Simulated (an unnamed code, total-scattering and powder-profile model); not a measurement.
**Cell from a noisy scan: Be5Ge2**

Simulated profile: kinematic lines, pseudo-Voigt shape with a Gaussian part from the instrument and a Lorentzian part 0.9λ/(D cos θ) + 4ε tan θ from the sample; no absorption or asymmetry.

Set-up: Cu Kα1 X-rays, λ = 1.5406 Å; 5° to 80° in steps of 0.01°; instrument width H² = U tan²θ + V tan θ + W with U = 0.0108, V = -0.00256, W = 0.00952 deg²; strongest peak 30000 counts, Poisson noise, background 5 % of it at low angle. The phase is pure Be5Ge2. The structure is made up (other elements in a known structure type) and was relaxed with DFT (r2SCAN) in that symmetry; it need not be stable. Peaks picked from the smoothed scan:

| 2θ (°) | height | FWHM (°) |
| --- | --- | --- |
| 12.398 | 1.1 | 0.124 |
| 24.950 | 32.4 | 0.139 |
| 28.193 | 1.2 | 0.140 |
| 29.116 | 100.0 | 0.142 |
| 32.591 | 56.8 | 0.144 |
| 35.000 | 2.9 | 0.147 |
| 37.811 | 2.9 | 0.154 |
| 40.797 | 2.1 | 0.157 |
| 44.104 | 29.9 | 0.159 |
| 49.307 | 25.6 | 0.165 |
| 51.331 | 17.2 | 0.209 |
| 55.218 | 2.3 | 0.160 |
| 56.033 | 15.2 | 0.174 |
| 58.285 | 9.5 | 0.178 |
| 60.359 | 6.9 | 0.178 |
| 63.519 | 2.1 | 0.088 |
| 63.754 | 2.6 | 0.423 |
| 67.924 | 2.5 | 0.124 |
| 68.275 | 5.8 | 0.196 |
| 73.831 | 8.4 | 0.267 |
| 77.250 | 2.0 | 0.262 |
| 79.763 | 5.6 | 0.189 |

Picked widths are read at half the prominence, so those of peaks with close neighbours or at the end of the range are artefacts.

Q: What cell do the peaks give, and how far can it be trusted?

On hexagonal axes (1/d² = 4(h² + hk + k²)/(3a²) + l²/c²) the peaks free of neighbours at other d are 24.950° = 006, 29.116° = 012, 32.591° = 104, 35.000° = 015, 37.811° = 009, 40.797° = 107, 44.104° = 018, 49.307° = 110, 55.218° = 0 1 11, 56.033° = 116, 58.285° = 202, 60.359° = 024. Least squares on the picked positions gives a = 3.6934 Å, c = 21.3975 Å, r.m.s. 0.0027° in 2θ. The other picked peaks are weak, overlap or lie at the end of the range, and are left out of the fit.

The simulation used a = 3.6935 Å, c = 21.3958 Å in R-3m, with crystallites of 200 nm and microstrain 0.0005; 29 lines above 0.2 % of the strongest lie in the range and 22 maxima were picked. The fitted edges miss the true ones by up to 0.0017 Å.

All indices obey -h+k+l=3n, so the lattice is rhombohedrally centred (R). The space group sets no further condition on zones or rows. Absences alone leave R3, R-3, R32, R3m and R-3m; intensities must choose among them.

Measured cost: 16 s on 4 threads of AMD EPYC 9B45 (Zen 5), shared host (unnamed code, cell relaxation, r2SCAN, Be5Ge2, 7 atoms, k-mesh 8×8×8, cutoff 500 eV).

[A formula made up here can match a known compound.]
